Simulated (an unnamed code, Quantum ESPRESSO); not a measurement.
# blue phosphorene, 2 layers, AB stacking: the dipole at a withheld member of a series

How the rows were computed: Quantum ESPRESSO 7.5, PBE, GBRV ultrasoft. Cell and atoms are relaxed without a field with a D3(BJ) correction and then held. Sawtooth field with dipole correction, 17 Å of vacuum in the starting cell, Fermi-Dirac smearing of 0.002 Ry; bands along a path at each field. The series steps the field along the normal.

| field along the normal | dipole (e Å) |
| --- | --- |
| 0 V/Å | 0.0000 |
| 0.05 V/Å | 0.0193 |
| 0.1 V/Å | 0.0385 |
| 0.2 V/Å | 0.0771 |
| 0.3 V/Å | 0.1158 |

To predict: What is the dipole at 0.4 V/Å?

**Fit.** The rows at 0.2 V/Å and 0.3 V/Å give a slope of (0.1158 − (0.0771))/(0.3 − (0.2)) = 0.387, so a straight line gives 0.1545 e Å. A parabola through these and the row at 0.1 V/Å gives 0.1546 e Å.

What the calculation gave: 0.1546 e Å. The line misses by −0.0001 and the parabola by 0.0000 e Å. Both misses are under 5 % of the step from the nearer row.

**Limits.** Ions are held; semilocal gaps are too small; in strong fields empty levels can belong to the vacuum; one stacking. Members without a usable value, or on the other side of zero field or charge, are not listed.

Wall times in the study that this comes from, which may hold more runs than are used here (PBE, P, 4 atoms), all on 4 MPI ranks of Arm Neoverse V1, shared host:

| program | run | k-mesh | cutoff | runs | wall time |
| --- | --- | --- | --- | --- | --- |
| Quantum ESPRESSO's pw.x | SCF | 12×12×1 | 40 Ry | 11 | 39 to 63 s each |
| Quantum ESPRESSO's pp.x | post-processing | – | – | 11 | 0.78 to 0.79 s each |
| Quantum ESPRESSO's pw.x | bands at fixed density | – | 40 Ry | 11 | 22 to 24 s each |

Each time is that of one step. Some steps read the files of earlier runs, which need not all be listed here.
